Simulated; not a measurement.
Computed results, one entry a study.

```
! title: Is HfInB in the AlB2 type a stable metal?
! method: DFT LDA, scalar-relativistic, plane waves, PAW; PAW set soft_1
! program: unnamed code
! settings of one run: cutoff 420 eV, 6×6×6 k-mesh, Methfessel-Paxton occupations, smearing width 0.2 eV, 3×3×2 q-mesh, PAW set soft 1
! cost: 7 runs, 6 min in all on 4 threads of Intel Xeon Platinum 8488C (Sapphire Rapids), shared host (the runs of this entry)
! notes: The structure was built from a prototype and need not be the compound’s stable phase. The program’s warnings: phonon interpolation lacks quadrupole term and vibrations at or below zero. No spin–orbit coupling, which matters for Hf. The structure is a hand-built model. The structure was built by hand as an ordered model, and its stability against other phases was not tested.
! phonon run of the rows without a label of their own: LDA, q 3×3×2, k 6×6×6
! softest mode on the q mesh: -217 cm⁻¹ at q = (0, 0, 0)
! highest frequency, solved or plainly interpolated: 601 cm⁻¹
CELL_PARAMETERS angstrom
3.82577 0.00000 0.00000
-1.91289 3.31322 0.00000
0.00000 0.00000 3.62786
ATOMIC_POSITIONS crystal
Hf 0.00000 0.00000 0.00000
B 0.33333 0.66667 0.50000
In 0.66667 0.33333 0.50000
```

[Logs are printed without paths, hosts, clocks, repeated set-up lines and the standing remarks that a program may print on its own settings, such as how far it seeks lower states.]

[Hosts, paths, dates, database ids (printed as entryN), source tags and the programs' standing remarks are cut or masked in the printed files.]
